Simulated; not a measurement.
## C(111) slab, H on the bottom face (272 atoms): cost and accuracy of settings

One fixed geometry of C(111) slab, H on the bottom face (272 atoms) is solved on a ladder of settings. A setting counts as converged where the r.m.s. difference of forces stays under 1 % of the r.m.s. force.

Method: Kohn-Sham DFT, PBE+D4, PAW (set soft_2), plane waves.

Most raw output is cut from this account.

### Step 1. Starting point

The cell holds 272 atoms: 256 C and 16 H. Its edges and angles: a = 10.089 Å, b = 10.089 Å, c = 26.021 Å, α = 90.0°, β = 90.0°, γ = 120.0°. It derives from C (diamond-structure). Diamond-structure C (a = 3.567 Å), (111) slab of 16 atomic planes, 4 x 4 surface cells, H on the broken bonds of the bottom face, 10 Å of vacuum; displaced by a Gaussian of 0.02 Å. Regions: slab, 256 atoms (256 C); hydrogen, 16 atoms (16 H). Vacuum lies along c.

Before any run, some limits are plain. Beside vacuum, support functions can miss their usual error bounds without a warning. The main run has no spin polarisation, so any moments at edges, vacancies or dangling bonds can't form in it.

### Step 2. Plane-wave single point

This run is the reference for what follows, at a cutoff of 420 eV.

The input, input.yaml:

```yaml
crystal:
  lattice:
    - [10.089, 0.0, 0.0]
    - [-5.0445, 8.73733, 0.0]
    - [0.0, 0.0, 26.02071]
  atoms:
    - { symbol: C, position: [0.33637, 0.91712, 0.25393] }
    - { symbol: C, position: [0.25108, 0.00238, 0.23236] }
    - { symbol: C, position: [0.1632, 0.83218, 0.33403] }
    - { symbol: C, position: [0.3326, 0.91378, 0.31331] }
    - { symbol: C, position: [0.25485, 0.00569, 0.41212] }
    - { symbol: C, position: [0.16814, 0.831, 0.39108] }
    - { symbol: C, position: [0.33152, 0.91537, 0.49256] }
    - { symbol: C, position: [0.25454, 0.00746, 0.47226] }
    - { symbol: C, position: [0.1687, 0.83523, 0.57083] }
    - { symbol: C, position: [0.33524, 0.91806, 0.55135] }
    - { symbol: C, position: [0.24894, 0.99939, 0.64924] }
    - { symbol: C, position: [0.16196, 0.83283, 0.6281] }
    - { symbol: C, position: [0.33761, 0.9198, 0.72682] }
    - { symbol: C, position: [0.25247, 0.00142, 0.7098] }
    - { symbol: C, position: [0.16573, 0.83213, 0.80775] }
    - { symbol: C, position: [0.33232, 0.9181, 0.78742] }
    - { symbol: C, position: [0.33218, 0.66184, 0.25474] }
    - { symbol: C, position: [0.25301, 0.75234, 0.23381] }
    - { symbol: C, position: [0.1661, 0.58264, 0.33419] }
    - { symbol: C, position: [0.33299, 0.66862, 0.31279] }
    - { symbol: C, position: [0.25018, 0.74991, 0.4119] }
    - { symbol: C, position: [0.16896, 0.58166, 0.39149] }
    - { symbol: C, position: [0.33768, 0.66902, 0.49169] }
    - { symbol: C, position: [0.25346, 0.7495, 0.47124] }
    - { symbol: C, position: [0.16529, 0.57815, 0.56988] }
    - { symbol: C, position: [0.33224, 0.6671, 0.55003] }
    - { symbol: C, position: [0.25077, 0.74893, 0.65015] }
    - { symbol: C, position: [0.16592, 0.58284, 0.6303] }
    - { symbol: C, position: [0.33225, 0.66498, 0.72711] }
    - { symbol: C, position: [0.25015, 0.75028, 0.70922] }
    - { symbol: C, position: [0.16227, 0.58213, 0.80826] }
    - { symbol: C, position: [0.33417, 0.66919, 0.78737] }
    [... 234 atom lines left out ...]
    - { symbol: H, position: [0.49529, 0.24618, 0.19239] }
    - { symbol: H, position: [0.74672, 0.50071, 0.19224] }
    - { symbol: H, position: [0.0024, 0.75154, 0.19209] }
    - { symbol: H, position: [0.75523, 0.25468, 0.19273] }
    - { symbol: H, position: [0.00038, 0.49941, 0.19102] }
    - { symbol: H, position: [0.00082, 0.25178, 0.19308] }
kpoints:
  mp_grid: { grid: [2, 2, 1] }
hamiltonian:
  xc: pbe
  dispersion: d4
scf:
  occupations: { method: fermi_dirac, width: 0.05 }
output:
  forces: true
  populations: true
  dos:
    method: { smearing: { sigma: 0.1 } }
    de: 0.1
    projected:
      site_lists:
        C: [C]
        H: [H]
        hydrogen: [256, 257, 258, 259, 260, 261, 262, 263, 264, 265, 266, 267, 268, 269, 270, 271]
  eigenvalues: true
  write_density: true
  write_potential: true
  volumetric_format: npy
```

Launch:

```sh
> dft run input.yaml --threads 8 --pin off --max-ram 15872MiB --backend cpu --events-out ev --progress --plain --runs-dir out
```

Elapsed: 9.7 min, on 8 threads of Arm Neoverse V1, shared host; peak memory 12 GiB.

The program notes that it cut back its work space to fit the memory limit and the exchange-correlation potential is rough where the density is thin.

Read from the output:

```yaml
free_energy: -64470.9793 eV
free_energy_per_atom: -237.0257 eV/atom
scf_cycles: 26
r_m_s_force_component: 1.304 eV/Å
longest_force: 5.713 eV/Å
fermi_energy: 7.487 eV
levels_partly_filled_by_over_2_per_cent: 61
spilling_of_the_projection: 0.004409
```

The r.m.s. force component of 1.3 eV/Å sets the scale for the differences below.

### Step 3. Functional r2SCAN+D4 (500 eV)

The meta-GGA r2SCAN uses the kinetic energy density as well as the density and its gradient. Besides, the parameters of the dispersion term change with the functional and the cutoff goes from 420 to 500 eV.

This step: Kohn-Sham DFT, r2SCAN+D4, PAW (set soft_2), plane waves.

input.yaml, the sections that differ from step 2:

```yaml
hamiltonian:
  xc: r2scan
  dispersion: d4
output:
  forces: true
  populations: true
  dos:
    method: { smearing: { sigma: 0.08 } }
    de: 0.1
    projected:
      site_lists:
        C: [C]
        H: [H]
        hydrogen: [256, 257, 258, 259, 260, 261, 262, 263, 264, 265, 266, 267, 268, 269, 270, 271]
  eigenvalues: true
# crystal, kpoints, scf: as in step 2
```

Wall time 19 min (8 threads); peak memory 14 GiB.

The program notes that it cut back its work space to fit the memory limit.

Forces differ from the reference by 68 meV/Å r.m.s., 5.2 % of their size. It took 19 min and 25 cycles; the reference's time can't be set against it, since the two runs asked for unlike analyses.

### Step 4. Cutoff 250 eV

The basis is cut, and this run measures the price in accuracy. It goes from 420 to 250 eV.

This step: Kohn-Sham DFT, PBE+D4, PAW (set soft_2), plane waves.

Edit input.yaml of step 3 so:

```diff
@@ -10,3 +10,3 @@
 hamiltonian:
-  xc: r2scan
+  xc: pbe
   dispersion: d4
@@ -18,3 +18,3 @@
   dos:
-    method: { smearing: { sigma: 0.08 } }
+    method: { smearing: { sigma: 0.15 } }
     de: 0.1
@@ -26 +26,3 @@
   eigenvalues: true
+basis:
+  ecutwfc: "250 eV"
```

It took 5.7 min on 8 threads; peak memory 9.8 GiB; 44 min of CPU time.

The program notes that the cutoff lies under the one recommended for these potentials.

Forces differ from the reference by 129 meV/Å r.m.s., 9.9 % of their size, far over a tolerance of 1 %; the energy by +394 meV/atom. The setting is coarser than the default on purpose.

### Step 5. Support functions medium

The cell is solved in localised support functions.

This step: Kohn-Sham DFT, PBE+D4, PAW (set soft_2), localised support functions (medium).

input.yaml, the sections that differ from step 4:

```yaml
scf:
  occupations: { method: fermi_dirac, width: 0.05 }
  eigensolver: { kind: { support_functions: { accuracy: medium } } }
  mixing: { beta: 0.2 }
  max_iter: 150
output:
  forces: true
  eigenvalues: true
# crystal, kpoints, hamiltonian: as in step 4
# basis: removed
```

Wall time 6.8 min (8 threads); peak memory 5.8 GiB; 53 min of CPU time.

The program notes that the band table was not solved further than the SCF left it and it switched symmetry off.

Keys that differ from the reference: support_functions.accuracy = "medium", scf.max_iter = 150 and scf.mixing.beta = 0.2.

Forces differ from the reference by 1.8 meV/Å r.m.s., 0.14 % of their size, well within a tolerance of 1 %; the energy by -3.9 meV/atom.

### Step 6. Γ point alone

Dropping to Γ tests how far the cell itself samples the zone.

This step: Kohn-Sham DFT, PBE+D4, PAW (set soft_2), plane waves.

input.yaml, the sections that differ from step 5:

```yaml
kpoints:
  mp_grid: { grid: [1, 1, 1] }
scf:
  occupations: { method: fermi_dirac, width: 0.05 }
output:
  forces: true
  populations: true
  dos:
    method: { smearing: { sigma: 0.15 } }
    de: 0.1
    projected:
      site_lists:
        C: [C]
        H: [H]
        hydrogen: [256, 257, 258, 259, 260, 261, 262, 263, 264, 265, 266, 267, 268, 269, 270, 271]
  eigenvalues: true
# crystal, hamiltonian: as in step 5
```

The job ended after 2 min (8 threads; peak memory 4.3 GiB; 15 min of CPU time).

Forces differ from the reference by 41 meV/Å r.m.s., 3.1 % of their size, over a tolerance of 1 %; the energy by +32 meV/atom. The setting is coarser than the default on purpose.

### Step 7. The ladder side by side

Each row is set against the plane-wave reference (Kohn-Sham DFT, PBE+D4, PAW (set soft_2), plane waves; r.m.s. force component 1.30 eV/Å). Energies are set beside the reference only for runs with its functional, potentials and electron count. Times are for 8 threads of Arm Neoverse V1, shared host. The reference's time includes the DOS and grids, which some other runs skip.

| run | Δ force, r.m.s. (meV/Å) | share of r.m.s. force (%) | Δ energy (meV/atom) | cycles | time | host memory (GiB) |
| --- | --- | --- | --- | --- | --- | --- |
| reference | - | - | - | 26 | 9.7 min | 12 |
| functional r2SCAN+D4 (500 eV) | 68.2 | 5.23 | - | 25 | 19 min | 14 |
| cutoff 250 eV | 129 | 9.92 | 394 | 27 | 5.7 min | 9.8 |
| support functions medium | 1.78 | 0.136 | -3.92 | 26 | 6.8 min | 5.8 |
| Γ point alone | 40.6 | 3.11 | 32.2 | 31 | 2 min | 4.3 |

### Step 8. The reference in detail

The comparisons rest on this run, so its electronic structure is set out here.

Neighbours are counted within 1.85 Å (C-C), 1.34 Å (C-H).

Length of the force by element and coordination:

| element | coordination | atoms | mean length of the force (eV/Å) | spread | least | most |
| --- | --- | --- | --- | --- | --- | --- |
| C | all | 256 | 2.00 | 1.16 | 0.147 | 5.71 |
| C | 3 | 16 | 4.19 | 0.174 | 3.91 | 4.44 |
| C | 4 | 240 | 1.86 | 1.04 | 0.147 | 5.71 |
| H | all | 16 | 0.856 | 0.604 | 0.176 | 2.56 |

Löwdin charges by element and coordination (they lack the spilled electrons, 0.017 e an atom on average):

| element | coordination | atoms | mean charge (e) | spread | least | most |
| --- | --- | --- | --- | --- | --- | --- |
| C | all | 256 | 0.0075 | 0.0393 | -0.154 | 0.0651 |
| C | 3 | 16 | 0.0087 | 0.0227 | -0.0445 | 0.0482 |
| C | 4 | 240 | 0.0075 | 0.0401 | -0.154 | 0.0651 |
| H | all | 16 | 0.166 | 0.0089 | 0.152 | 0.186 |

By region:

| region | atoms | mean length of the force (eV/Å) |
| --- | --- | --- |
| slab | 256 | 2.00 |
| hydrogen | 16 | 0.856 |

Density of states as counts of states in windows of 1 eV (from the Fermi level), total and the larger projections:

| from (eV) | to (eV) | total | C p | C s |
| --- | --- | --- | --- | --- |
| -10 | -9 | 58.9 | 47.8 | 10.0 |
| -9 | -8 | 69.3 | 58.6 | 9.2 |
| -8 | -7 | 87.9 | 78.0 | 8.4 |
| -7 | -6 | 94.1 | 85.9 | 6.1 |
| -6 | -5 | 94.9 | 88.1 | 4.7 |
| -5 | -4 | 85.1 | 80.4 | 3.2 |
| -4 | -3 | 64.4 | 61.7 | 1.8 |
| -3 | -2 | 33.6 | 32.2 | 1.0 |
| -2 | -1 | 14.7 | 14.3 | 0.2 |
| -1 | 0 | 17.3 | 14.9 | 2.2 |
| 0 | 1 | 16.5 | 14.5 | 1.8 |
| 1 | 2 | 0.0 | 0.0 | 0.0 |
| 2 | 3 | 3.5 | 0.5 | 0.2 |
| 3 | 4 | 15.3 | 5.9 | 4.2 |
| 4 | 5 | 42.0 | 20.9 | 10.8 |

Between -23 and -10 eV lie 419 more states.

The levels nearest the highest filled one (over half full), pooled over k-points and spins:

| level less the highest filled one (eV) | occupation |
| --- | --- |
| -0.0213 | 1.26 |
| -0.0152 | 1.20 |
| -0.0076 | 1.12 |
| -0.0061 | 1.11 |
| -0.0026 | 1.07 |
| 0 | 1.05 |
| 0.0062 | 0.988 |
| 0.0085 | 0.965 |
| 0.0167 | 0.884 |
| 0.0191 | 0.86 |
| 0.0263 | 0.79 |
| 0.0303 | 0.752 |

Planar average of the electrostatic potential energy along the normal, with the Fermi level as zero, after a running mean with a triangular window 4 Å wide at its base:

| height (Å) | potential energy (eV) |
| --- | --- |
| 0.0 | 4.29 |
| 0.7 | 4.03 |
| 1.4 | 3.76 |
| 2.2 | 3.49 |
| 2.9 | 3.09 |
| 3.8 | 1.98 |
| 4.5 | -0.66 |
| 5.2 | -4.85 |
| 5.9 | -8.78 |
| 6.6 | -11.24 |
| 7.4 | -11.70 |
| 8.1 | -11.87 |
| 8.8 | -11.94 |
| 9.5 | -11.95 |
| 10.4 | -12.04 |
| 11.1 | -12.02 |
| 11.9 | -12.05 |
| 12.6 | -12.12 |
| 13.3 | -12.13 |
| 14.0 | -12.21 |
| 14.7 | -12.31 |
| 15.5 | -12.28 |
| 16.3 | -12.26 |
| 17.1 | -12.18 |
| 17.8 | -12.11 |
| 18.5 | -12.07 |
| 19.2 | -11.82 |
| 19.9 | -11.27 |
| 20.7 | -9.54 |
| 21.4 | -5.41 |
| 22.1 | -0.45 |
| 23.0 | 3.99 |
| 23.7 | 4.96 |
| 24.4 | 4.85 |
| 25.2 | 4.61 |
| 25.9 | 4.34 |

Valence density in the ca plane at fractional y = 0.000, with atoms of C and H within 0.2 Å of it. It is the smooth field of the valence electrons, not physical close to the nuclei.

Ten even steps from '0' (0.0 e/Å³) to '9' (2.2 e/Å³):
```
0000000000000135677510001100137765577410001100
0000000000000001245321122211135422245311122211
0000000000000000113321246521123210123321246421
0000000000000000013321247631123210123321257521
0000000000000001134321123321134321234311123311
0000000000000023567520011100136754467410011100
0000000000000059998620000000147886888410000000
0000000000000046788520000000148875687410000000
0000000000000001246421112111136532356311112111
0000000000000000123321135421234311123321245421
0000000000000000013321247632233210023321257632
0000000000000000123321134421134321123321134321
0000000000000012356421011110136743456410011111
0000000000000157788510000000137887788410000000
0000000000000158888520000000137877788410000000
0000000000000012357521011110135643466410111110
0000000000000001124321124321123311134321234321
0000000000000000013321246632223210123321257531
0000000000000000123321135421123211123321245421
0000000000000011345411112210135532356411112111
0000000000000147787510000000137876688510000000
0000000000000169998510000000137887788510000000
0000000000000024567410011100136654467410011100
0000000000000001134321123311124321234311123311
0000000000000000013321246531123210123321257522
0000000000000000123321245521123210123321246521
0000000000000001235321122211134422245311123211
0000000000000035577510001100137765678410011100
0000000000000169988510000000147887888510000000
```
Columns run along c (16.0 Å, from fractional 0.00 to 0.61 of the cell), rows up along a (10.1 Å). Atoms in or near the plane, at fractional coordinates: C at (0.23, 0.25), C at (0.41, 0.25), C at (0.47, 0.25), C at (0.23, 0.50), C at (0.41, 0.50), C at (0.47, 0.50), C at (0.23, 0.75), C at (0.41, 0.75), C at (0.47, 0.75), C at (0.23, 0.00), C at (0.41, 0.00), C at (0.47, 0.00), H at (0.19, 0.25), H at (0.19, 0.50) and more.

(Continued in part 2 of 2.)

[Logs are printed without paths, hosts, clocks, repeated set-up lines and the standing remarks that a program may print on its own settings, such as how far it seeks lower states.]

[Hosts, paths, dates, database ids (printed as entryN), source tags and the programs' standing remarks are cut or masked in the printed files.]
